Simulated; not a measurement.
# The 1T-VF2 bilayer (AA) between two gates, part 2 of 4

Aim: charge, voltage and capacitance of the 1T-VF2 bilayer (AA) in a field-effect set-up.

Plane-wave DFT, LDA, built-in PAW.

So far. Step 2 (Relaxation): The lattice constant a goes from 2.840 to 2.591 Å.

## 3. Gated layer, added electrons 0, start network

The slab is cut off from its images along the normal. A charged sheet stands for each gate, the layer takes the opposite charge, and a barrier ahead of the sheet keeps electrons from leaking to it. The uncharged case sets the zero; a dense mesh is needed because few carriers fill a small part of the zone.

The cell differs from the one that the last finished run ended in (c 46.179 → 45.434 Å).

input.yaml

```yaml
crystal:
  lattice:
    - [2.591474844, 0.0, 0.0]
    - [-1.295737422, 2.2442830482, 0.0]
    - [0.0, 0.0, 45.4343795669]
  atoms:
    - { symbol: F, position: [0.6666666667, 0.3333333333, 0.4137835749] }
    - { symbol: V, position: [0.0, 0.0, 0.4432105289] }
    - { symbol: F, position: [0.3333333333, 0.6666666667, 0.4726412449] }
    - { symbol: F, position: [0.6666666667, 0.3333333333, 0.5273587551] }
    - { symbol: V, position: [0.0, 0.0, 0.5567894711] }
    - { symbol: F, position: [0.3333333333, 0.6666666667, 0.5862164251] }
  periodic: [true, true, false]
  symmetry: { detect: true }
kpoints:
  mp_grid: { grid: [42, 42, 1] }
  band_path:
    path: [[0, 0, 0], [0.5, 0, 0], [0.33333333, 0.33333333, 0], [0, 0, 0]]
    npoints: 16
hamiltonian:
  xc: lda
scf:
  occupations: { method: fermi_dirac, width: 0.05 }
  convergence: { dr2_threshold: 1.0e-10 }
output:
  forces: true
  eigenvalues: true
  dos: { projected: true, e_range: [-3, 3], de: 0.01 }
  write_potential: true
  write_density: true
  volumetric_format: npy
  elf: true
external_charges:
  - { charge: 0, barrier: 10, axis: 3, height: 29.634, sigma: 0.25 }
  - { charge: 0, barrier: 10, axis: 3, height: 15.8, sigma: 0.25 }
```

On the command line:

```console
$ dft run input.yaml --threads 4 --pin off --max-ram 12288MiB --backend cpu --events-out ev --progress --plain --runs-dir out
```

Numbers of over 12 decimals in the logs are rounded to 6 here.

Log:

```text
[...]
Crystal: 6 atoms, lattice volume = 264.246 Å³
Basis set: ecut = 420 eV, 5293 PW (Γ)
Bands: 33, of which v1, the nominal top of the filled ones, is band 27 counted from 1 (26 counted from 0)
Symmetry: 6 space group operations
k-points: 169 of 1764 (time reversal used)
[...]
SCF iter   1: F=—  HF=-8898.709028 eV  |F-HF|=—  |Δ(HF+E_count)|=         —  Δρ=1.24e-2  dr2=2.86e-1  ethr=1.77e-3  ⟨swp⟩=14.4  Hψ=41688  notcnv=0  defer=3
[...]
SCF iter  10: F=-8898.619803 eV  HF=-8898.619803 eV  |F-HF|=1.46e-10  |Δ(HF+E_count)|=  1.89e-10  Δρ=1.13e-7  dr2=2.18e-11  ethr=1.00e-12  ⟨swp⟩=19.5  Hψ=52533  notcnv=0
SCF 1 converged in 10 iterations: F = -8898.619803 eV  dr2 = 2.18e-11
[...]
NSCF: frozen V_eff on 49 k-points
[...]
SCF converged after 10 iterations
Free energy (F): -8898.619803 eV
[...]
Internal energy: -8898.599270 eV  (E = F + TS)
E sigma→0 (E₀):  -8898.609536 eV
Entropy (-TS):   -0.020533 eV (-3.422 meV/atom)
Fermi energy:    -5.443441 eV
[...]
--- Forces (eV/Å), atoms and charges each counted from 1 ---
  atom   1  F     -0.00000000     0.00000000     0.00337016
  atom   2  V      0.00000000     0.00000000     0.00265744
  atom   3  F      0.00000000    -0.00000000    -0.00219885
  atom   4  F      0.00000000     0.00000000     0.00219883
  atom   5  V     -0.00000000    -0.00000000    -0.00265820
  atom   6  F      0.00000000    -0.00000000    -0.00337117
  external charge   1     0.00000000     0.00000000     0.00131160
  external charge   2     0.00000000     0.00000000    -0.00130980
  max |Σ_I F_I| component, the external charges' with the atoms': 8.23e-10 eV/Å
--- Band table (eV; the first three rows and the last of 169) ---
  k-point 0: bands = [... 23 lower, -11.1226, -7.3079, -7.1469, -5.7137, -5.7137, -5.7134, -5.7134, -3.8333, ... 2 higher]
  k-point 1: bands = [... 23 lower, -11.1287, -7.2983, -7.1383, -5.7255, -5.7250, -5.7027, -5.7022, -3.8382, ... 2 higher]
  k-point 2: bands = [... 23 lower, -11.1464, -7.2702, -7.1132, -5.7598, -5.7579, -5.6698, -5.6689, -3.8551, ... 2 higher]
  k-point 168: bands = [... 23 lower, -12.8456, -5.6063, -5.6063, -5.5697, -5.5697, -4.2001, -4.1981, -3.3272, ... 2 higher]
```

It took 62 s on 4 threads of Arm Neoverse V1, shared host; peak memory 1.3 GiB.

The column dr2 measures how far the density is from self-consistency, as an energy; F and HF (Harris–Foulkes) agree once it is small.

Numbers from this step:

| Property | Result |
| --- | --- |
| energy at zero smearing | -8898.6095 eV |
| potential beyond the upper barrier and gate, less the barrier, from the Fermi level | 5.444 eV |

Running mean over a fixed 2.7 Å (it still follows the layers) of the planar mean; beyond a gate it holds the 10 eV model barrier. Electron's electrostatic potential energy less the Fermi level against z:

| z (Å) | electron's electrostatic potential energy less the Fermi level (eV) |
| --- | --- |
| 4 | 15.4 |
| 5 | 15.4 |
| 6 | 15.4 |
| 7 | 15.4 |
| 8 | 15.4 |
| 9 | 15.4 |
| 10 | 15.4 |
| 11 | 15.4 |
| 12 | 15.4 |
| 13 | 15.4 |
| 14 | 15.4 |
| 15 | 13.4 |
| 16 | 9.69 |
| 17 | 5.63 |
| 18 | 0.195 |
| 19 | -6.94 |
| 20 | -11.4 |
| 21 | -8.92 |
| 22 | -1.60 |
| 23 | -0.440 |
| 24 | -5.70 |
| 25 | -11.2 |
| 26 | -9.87 |
| 27 | -2.54 |
| 28 | 3.23 |
| 29 | 8.05 |
| 30 | 11.8 |
| 31 | 15.1 |
| 32 | 15.4 |
| 33 | 15.4 |
| 34 | 15.4 |
| 35 | 15.4 |
| 36 | 15.4 |
| 37 | 15.4 |
| 38 | 15.4 |
| 39 | 15.4 |
| 40 | 15.4 |
| 41 | 15.4 |

The density of states has structure finer than the step of the table below, so its rows give means over 0.2 eV, whole bins alone (the curve runs from -3 to 1.3 eV). Peaks (eV: height): -1.59: 4.58, -1.48: 4.67, -0.52: 4.08, 0.05: 3.05, 1.27: 2.74.

Density of states against energy, zero at the Fermi level; means over each step:

energy (eV), density of states (states/eV a cell) and a bar:
```
     -2.8       0.00 
     -2.6       0.91 #######
     -2.4       1.68 #############
     -2.2       1.79 ##############
     -2.0       1.94 ###############
     -1.8       2.54 ####################
     -1.6       3.88 ##############################
     -1.4       3.04 #######################
     -1.2       2.11 ################
     -1.0       1.14 #########
     -0.8       1.79 ##############
     -0.6       3.06 ########################
     -0.4       2.63 ####################
     -0.2       2.22 #################
      0.0       2.57 ####################
      0.2       2.38 ##################
      0.4       2.14 ################
      0.6       2.01 ################
      0.8       1.93 ###############
      1.0       1.90 ###############
      1.2       2.09 ################
```

Projected DOS per atom over height of the atomic layer and energy from the Fermi level. Layers: F V F F V F from below.

Ten even steps from '_' (0.00 states/eV) to '@' (1.73 states/eV), each cell a mean:
```
__++____++__
__++____++__
__++____++__
__++____++__
__++____++__
__**____**__
__**____**__
__++____++__
__**____**__
__%%____%%__
__++____++__
__--____--__
__==____==__
__**____**__
__@@____@@__
__##____##__
__++____++__
__==____==__
__==____==__
__--____--__
____________
____________
```
Columns: height of the atomic layer (Å) from 18.8 to 26.6 (not evenly spaced); rows upwards: energy from the Fermi level (eV) from -2.98 to 1.27.

Electronic bands along the path, in eV, zero at the Fermi level:

```
  point  band 24  band 25  band 26  band 27  band 28  band 29  band 30  band 31
      Γ    -5.68    -1.86    -1.70    -0.27    -0.27    -0.27    -0.27     1.61
halfway    -6.08    -1.81    -1.77    -0.12    -0.06     0.82     0.82     1.49
      M    -6.26    -2.63    -2.60     1.83     1.86     1.87     1.88     2.05
halfway    -6.90    -1.77    -1.73     1.16     1.18     1.64     1.64     2.11
      K    -7.40    -0.16    -0.16    -0.13    -0.13     1.24     1.25     2.12
halfway    -6.39    -1.11    -1.07    -0.99    -0.94     1.41     1.43     1.70
      Γ    -5.68    -1.86    -1.70    -0.27    -0.27    -0.27    -0.27     1.61
```

Valence density in the ca plane at fractional y = 0.000, with atoms of V within 0.2 Å of it. It is the smooth field of the valence electrons, not physical close to the nuclei.

Values in units of 1e0 e/Å³, 5 rows by 16 columns, each cell a mean:
```
0.0 0.0 0.0 0.0 0.0 0.0 0.0 0.2 5.0 3.3 0.1 0.0 0.1 3.3 5.0 0.2
0.0 0.0 0.0 0.0 0.0 0.0 0.0 0.4 0.8 0.6 0.4 0.1 0.4 0.6 0.8 0.4
0.0 0.0 0.0 0.0 0.0 0.0 0.1 0.6 0.4 0.4 0.5 0.1 0.5 0.4 0.4 0.6
0.0 0.0 0.0 0.0 0.0 0.0 0.0 0.3 1.7 1.2 0.2 0.0 0.2 1.2 1.7 0.3
0.0 0.0 0.0 0.0 0.0 0.0 0.0 0.1 7.3 4.8 0.1 0.0 0.1 4.8 7.3 0.1
```
Columns run along c (16.0 Å, from fractional 0.25 to 0.60 of the cell), rows up along a (2.6 Å). Atoms in or near the plane, at fractional coordinates: V at (0.44, 0.00), V at (0.56, 0.00).

ELF in the ca plane at fractional y = 0.000, with atoms of V within 0.2 Å of it. It is the smooth field of the valence electrons, not physical close to the nuclei.

Ten even steps from '0' (0.00) to '9' (0.76), each cell a mean:
```
00000000000000000000015999510000000138996100
00000000000000000002321685223200013214862132
00000000000000000136762232267520157631321576
00000000000000000148983222389730179852223798
00000000000000000147872222378720168741222687
00000000000000000013431464134310034413651244
00000000000000000000114898411000001127995111
00000000000000000000017999710000000159998200
```
Columns run along c (16.0 Å, from fractional 0.25 to 0.60 of the cell), rows up along a (2.6 Å). Atoms in or near the plane, at fractional coordinates: V at (0.44, 0.00), V at (0.56, 0.00).

Electrostatic potential energy in the ca plane at fractional y = 0.000, with atoms of V within 0.2 Å of it. With pseudopotentials it is smooth inside the atoms' cores, unlike the true potential.

Ten even steps from '0' (-38 eV) to '9' (10 eV), each cell a mean:
```
99999999999988777777751010157777777620100467
99999999999988777777763000367777777641002567
99999999999988777777765434567777777654335667
99999999999988777777666555666777776665556667
99999999999988777777666545666777776665455667
99999999999988777777764101467777777652013677
99999999999988777777751000157777777630001567
99999999999988777777650010057777777520100467
```
Columns run along c (16.0 Å, from fractional 0.25 to 0.60 of the cell; values clipped at the 3rd and 97th percentile), rows up along a (2.6 Å). Atoms in or near the plane, at fractional coordinates: V at (0.44, 0.00), V at (0.56, 0.00).

There is no gap.

## 4. Gated layer, added electrons 1×10¹³ per cm²

input.yaml, as its differences from that of step 3:

```diff
@@ -14,2 +14,3 @@
   symmetry: { detect: true }
+total_charge: -0.005816
 kpoints:
@@ -27,3 +28,2 @@
   eigenvalues: true
-  dos: { projected: true, e_range: [-3, 3], de: 0.01 }
   write_potential: true
@@ -31,5 +31,6 @@
   volumetric_format: npy
-  elf: true
 external_charges:
   - { charge: 0, barrier: 10, axis: 3, height: 29.634, sigma: 0.25 }
+  - { charge: 0.002908, axis: 3, height: 31.134, sigma: 0.42 }
   - { charge: 0, barrier: 10, axis: 3, height: 15.8, sigma: 0.25 }
+  - { charge: 0.002908, axis: 3, height: 14.3, sigma: 0.42 }
```

Log:

```text
[...]
Crystal: 6 atoms, lattice volume = 264.246 Å³
Basis set: ecut = 420 eV, 5293 PW (Γ)
Bands: 34, of which v1, the nominal top of the filled ones, is band 27 counted from 1 (26 counted from 0)
Symmetry: 6 space group operations
k-points: 169 of 1764 (time reversal used)
[...]
SCF iter   1: F=—  HF=-8899.823043 eV  |F-HF|=—  |Δ(HF+E_count)|=         —  Δρ=4.38e-2  dr2=3.53e0  ethr=3.10e-3  ⟨swp⟩=17.1  Hψ=46694  notcnv=0
[...]
SCF iter  11: F=-8898.650409 eV  HF=-8898.650409 eV  |F-HF|=2.93e-10  |Δ(HF+E_count)|=  2.00e-11  Δρ=1.11e-7  dr2=1.80e-11  ethr=1.00e-12  ⟨swp⟩=17.7  Hψ=59861  notcnv=0
SCF 1 converged in 11 iterations: F = -8898.650409 eV  dr2 = 1.80e-11
  Residual-converged pass: ⟨swp⟩=1.0  Hψ=6439  notcnv=0  max |occ|·‖R‖ = 7.1e-9 eV (tolerance 1.0e-8 eV)  dr2=1.80e-11  dr2_onsite=1.76e-12  max |Δocc| = 7.8e-12
[...]
SCF converged after 11 iterations
Free energy (F): -8898.650409 eV
[...]
Internal energy: -8898.629851 eV  (E = F + TS)
E sigma→0 (E₀):  -8898.640130 eV
Entropy (-TS):   -0.020558 eV (-3.426 meV/atom)
Fermi energy:    -5.060862 eV
[...]
--- Forces (eV/Å), atoms and charges each counted from 1 ---
  atom   1  F     -0.00000000     0.00000000    -0.02090773
  atom   2  V      0.00000000    -0.00000000     0.02819016
  atom   3  F      0.00000000    -0.00000000    -0.00350968
  atom   4  F      0.00000000     0.00000000     0.00350963
  atom   5  V     -0.00000000     0.00000000    -0.02819088
  atom   6  F     -0.00000000    -0.00000000     0.02090654
  external charge   1     0.00000000     0.00000000     0.00137381
  external charge   2     0.00000000     0.00000000    -0.00013120
  external charge   3     0.00000000     0.00000000    -0.00137195
  external charge   4     0.00000000     0.00000000     0.00013120
  max |Σ_I F_I| component, the external charges' with the atoms': 1.11e-7 eV/Å
--- Band table (eV; the first three rows and the last of 169) ---
  k-point 0: bands = [... 23 lower, -10.7513, -6.9308, -6.7693, -5.3327, -5.3327, -5.3324, -5.3324, -3.4534, ... 3 higher]
  k-point 1: bands = [... 23 lower, -10.7573, -6.9212, -6.7607, -5.3445, -5.3440, -5.3217, -5.3212, -3.4583, ... 3 higher]
  k-point 2: bands = [... 23 lower, -10.7750, -6.8930, -6.7355, -5.3789, -5.3770, -5.2888, -5.2878, -3.4753, ... 3 higher]
  k-point 168: bands = [... 23 lower, -12.4734, -5.2264, -5.2264, -5.1898, -5.1898, -3.8199, -3.8179, -2.9478, ... 3 higher]
```

It took 68 s on 4 threads; peak memory 1.3 GiB.

This step gave:

| Quantity | Value |
| --- | --- |
| energy at zero smearing | -8898.6401 eV |
| potential beyond the upper barrier and gate, less the barrier, from the Fermi level | 5.061 eV |

Electronic bands along the path, in eV, zero at the Fermi level:

```csv
point,band 24,band 25,band 26,band 27,band 28,band 29,band 30,band 31
Γ,-5.69,-1.87,-1.71,-0.27,-0.27,-0.27,-0.27,1.61
halfway,-6.09,-1.81,-1.77,-0.13,-0.07,0.82,0.82,1.49
M,-6.27,-2.64,-2.61,1.83,1.86,1.87,1.88,2.05
halfway,-6.92,-1.78,-1.74,1.15,1.17,1.63,1.64,2.11
K,-7.41,-0.17,-0.17,-0.13,-0.13,1.24,1.24,2.11
halfway,-6.40,-1.11,-1.08,-0.99,-0.94,1.41,1.43,1.69
Γ,-5.69,-1.87,-1.71,-0.27,-0.27,-0.27,-0.27,1.61
```

Against the uncharged case this takes +0.38 V.

## 5. Gated layer, added electrons -1×10¹³ per cm²

input.yaml, as its differences from that of step 4:

```diff
@@ -14,3 +14,3 @@
   symmetry: { detect: true }
-total_charge: -0.005816
+total_charge: 0.005816
 kpoints:
@@ -33,4 +33,4 @@
   - { charge: 0, barrier: 10, axis: 3, height: 29.634, sigma: 0.25 }
-  - { charge: 0.002908, axis: 3, height: 31.134, sigma: 0.42 }
+  - { charge: -0.002908, axis: 3, height: 31.134, sigma: 0.42 }
   - { charge: 0, barrier: 10, axis: 3, height: 15.8, sigma: 0.25 }
-  - { charge: 0.002908, axis: 3, height: 14.3, sigma: 0.42 }
+  - { charge: -0.002908, axis: 3, height: 14.3, sigma: 0.42 }
```

Log:

```text
[...]
Crystal: 6 atoms, lattice volume = 264.246 Å³
Basis set: ecut = 420 eV, 5293 PW (Γ)
Bands: 33, of which v1, the nominal top of the filled ones, is band 27 counted from 1 (26 counted from 0)
Symmetry: 6 space group operations
k-points: 169 of 1764 (time reversal used)
[...]
--- Band table (eV; the first three rows and the last of 169) ---
  k-point 0: bands = [... 23 lower, -11.4941, -7.6853, -7.5248, -6.0950, -6.0950, -6.0947, -6.0947, -4.2135, ... 2 higher]
  k-point 1: bands = [... 23 lower, -11.5002, -7.6757, -7.5163, -6.1068, -6.1062, -6.0840, -6.0835, -4.2183, ... 2 higher]
  k-point 2: bands = [... 23 lower, -11.5179, -7.6477, -7.4911, -6.1411, -6.1392, -6.0511, -6.0502, -4.2351, ... 2 higher]
  k-point 168: bands = [... 23 lower, -13.2178, -5.9865, -5.9865, -5.9498, -5.9498, -4.5807, -4.5787, -3.7069, ... 2 higher]
[key lines of the parts left out:]
SCF converged after 11 iterations
Free energy (F): -8898.587095 eV
Fermi energy:    -5.826321 eV
```

Run time: 64 s. Hardware: 4 threads; peak memory 1.2 GiB.

The electronic bands at the labelled points (eV, zero at the Fermi level):

```csv
point,band 24,band 25,band 26,band 27,band 28,band 29,band 30,band 31
Γ,-5.67,-1.86,-1.70,-0.27,-0.27,-0.27,-0.27,1.61
halfway,-6.07,-1.81,-1.76,-0.12,-0.06,0.82,0.82,1.50
M,-6.25,-2.63,-2.60,1.83,1.86,1.87,1.88,2.06
halfway,-6.89,-1.77,-1.73,1.16,1.18,1.64,1.65,2.11
K,-7.39,-0.16,-0.16,-0.12,-0.12,1.25,1.25,2.12
halfway,-6.38,-1.11,-1.07,-0.98,-0.94,1.41,1.43,1.70
Γ,-5.67,-1.86,-1.70,-0.27,-0.27,-0.27,-0.27,1.61
```

Against the uncharged case this takes -0.38 V.

## 6. Gated layer, added electrons 3×10¹³ per cm²

input.yaml, as its differences from that of step 5:

```diff
@@ -14,3 +14,3 @@
   symmetry: { detect: true }
-total_charge: 0.005816
+total_charge: -0.017448
 kpoints:
@@ -33,4 +33,4 @@
   - { charge: 0, barrier: 10, axis: 3, height: 29.634, sigma: 0.25 }
-  - { charge: -0.002908, axis: 3, height: 31.134, sigma: 0.42 }
+  - { charge: 0.008724, axis: 3, height: 31.134, sigma: 0.42 }
   - { charge: 0, barrier: 10, axis: 3, height: 15.8, sigma: 0.25 }
-  - { charge: -0.002908, axis: 3, height: 14.3, sigma: 0.42 }
+  - { charge: 0.008724, axis: 3, height: 14.3, sigma: 0.42 }
```

Log:

```text
[...]
Crystal: 6 atoms, lattice volume = 264.246 Å³
Basis set: ecut = 420 eV, 5293 PW (Γ)
Bands: 34, of which v1, the nominal top of the filled ones, is band 27 counted from 1 (26 counted from 0)
Symmetry: 6 space group operations
k-points: 169 of 1764 (time reversal used)
[...]
--- Band table (eV; the first three rows and the last of 169) ---
  k-point 0: bands = [... 23 lower, -10.0090, -6.1776, -6.0151, -4.5717, -4.5717, -4.5714, -4.5714, -2.6945, ... 3 higher]
  k-point 1: bands = [... 23 lower, -10.0151, -6.1679, -6.0065, -4.5835, -4.5830, -4.5607, -4.5602, -2.6996, ... 3 higher]
  k-point 2: bands = [... 23 lower, -10.0327, -6.1396, -5.9812, -4.6180, -4.6161, -4.5277, -4.5268, -2.7169, ... 3 higher]
  k-point 168: bands = [... 23 lower, -11.7293, -4.4679, -4.4679, -4.4308, -4.4308, -3.0604, -3.0584, -2.1900, ... 3 higher]
[key lines of the parts left out:]
SCF converged after 11 iterations
Free energy (F): -8898.705325 eV
Fermi energy:    -4.296709 eV
```

The job ended after 66 s (4 threads; peak memory 1.3 GiB).

Against the uncharged case this takes +1.15 V.

## 7. Gated layer, added electrons -3×10¹³ per cm²

input.yaml, as its differences from that of step 6:

```diff
@@ -14,3 +14,3 @@
   symmetry: { detect: true }
-total_charge: -0.017448
+total_charge: 0.017448
 kpoints:
@@ -33,4 +33,4 @@
   - { charge: 0, barrier: 10, axis: 3, height: 29.634, sigma: 0.25 }
-  - { charge: 0.008724, axis: 3, height: 31.134, sigma: 0.42 }
+  - { charge: -0.008724, axis: 3, height: 31.134, sigma: 0.42 }
   - { charge: 0, barrier: 10, axis: 3, height: 15.8, sigma: 0.25 }
-  - { charge: 0.008724, axis: 3, height: 14.3, sigma: 0.42 }
+  - { charge: -0.008724, axis: 3, height: 14.3, sigma: 0.42 }
```

Log:

```text
[...]
Crystal: 6 atoms, lattice volume = 264.246 Å³
Basis set: ecut = 420 eV, 5293 PW (Γ)
Bands: 33, of which v1, the nominal top of the filled ones, is band 27 counted from 1 (26 counted from 0)
Symmetry: 6 space group operations
k-points: 169 of 1764 (time reversal used)
[...]
--- Band table (eV; the first three rows and the last of 169) ---
  k-point 0: bands = [... 23 lower, -12.2374, -8.4410, -8.2815, -6.8585, -6.8585, -6.8582, -6.8582, -4.9747, ... 2 higher]
  k-point 1: bands = [... 23 lower, -12.2435, -8.4315, -8.2730, -6.8702, -6.8697, -6.8475, -6.8470, -4.9795, ... 2 higher]
  k-point 2: bands = [... 23 lower, -12.2613, -8.4036, -8.2479, -6.9044, -6.9025, -6.8146, -6.8137, -4.9961, ... 2 higher]
  k-point 168: bands = [... 23 lower, -13.9623, -6.7479, -6.7479, -6.7108, -6.7108, -5.3427, -5.3407, -4.4673, ... 2 higher]
[key lines of the parts left out:]
SCF converged after 11 iterations
Free energy (F): -8898.515368 eV
Fermi energy:    -6.593000 eV
```

It took 65 s on 4 threads; peak memory 1.2 GiB.

Against the uncharged case this takes -1.15 V.

## 8. Gated layer, added electrons 10×10¹³ per cm²

input.yaml, the sections that differ from step 7:

```yaml
total_charge: -0.05816
output:
  forces: true
  eigenvalues: true
  dos: { projected: true, e_range: [-3, 3], de: 0.01 }
  write_potential: true
  write_density: true
  volumetric_format: npy
  elf: true
external_charges:
  - { charge: 0, barrier: 10, axis: 3, height: 29.634, sigma: 0.25 }
  - { charge: 0.02908, axis: 3, height: 31.134, sigma: 0.42 }
  - { charge: 0, barrier: 10, axis: 3, height: 15.8, sigma: 0.25 }
  - { charge: 0.02908, axis: 3, height: 14.3, sigma: 0.42 }
# crystal, kpoints, hamiltonian, scf: as in step 7
```

Log:

```text
[...]
Crystal: 6 atoms, lattice volume = 264.246 Å³
Basis set: ecut = 420 eV, 5293 PW (Γ)
Bands: 34, of which v1, the nominal top of the filled ones, is band 27 counted from 1 (26 counted from 0)
Symmetry: 6 space group operations
k-points: 169 of 1764 (time reversal used)
[...]
--- Band table (eV; the first three rows and the last of 169) ---
  k-point 0: bands = [... 23 lower, -7.4173, -3.5534, -3.3875, -1.9200, -1.9200, -1.9197, -1.9197, -0.0505, ... 3 higher]
  k-point 1: bands = [... 23 lower, -7.4232, -3.5437, -3.3788, -1.9319, -1.9314, -1.9090, -1.9084, -0.0562, ... 3 higher]
  k-point 2: bands = [... 23 lower, -7.4404, -3.5149, -3.3534, -1.9668, -1.9648, -1.8759, -1.8749, -0.0745, ... 3 higher]
  k-point 168: bands = [... 23 lower, -9.0944, -1.8266, -1.8266, -1.7850, -1.7850, -0.4141, -0.4121, 0.4501, ... 3 higher]
[key lines of the parts left out:]
SCF converged after 11 iterations
Free energy (F): -8898.831642 eV
Fermi energy:    -1.634281 eV
```

Elapsed: 69 s, on 4 threads; peak memory 1.3 GiB.

Against the uncharged case this takes +3.81 V.

[end of part 2 of 4]

[Logs are printed without paths, hosts, clocks, repeated set-up lines and the standing remarks that a program may print on its own settings, such as how far it seeks lower states.]

[Hosts, paths, dates, database ids (printed as entryN), source tags and the programs' standing remarks are cut or masked in the printed files.]

[Maps of the electrostatic potential energy from the program leave out the sawtooth potential of an applied field or a dipole correction, so their vacuum need not be flat; planar profiles and work functions include it.]
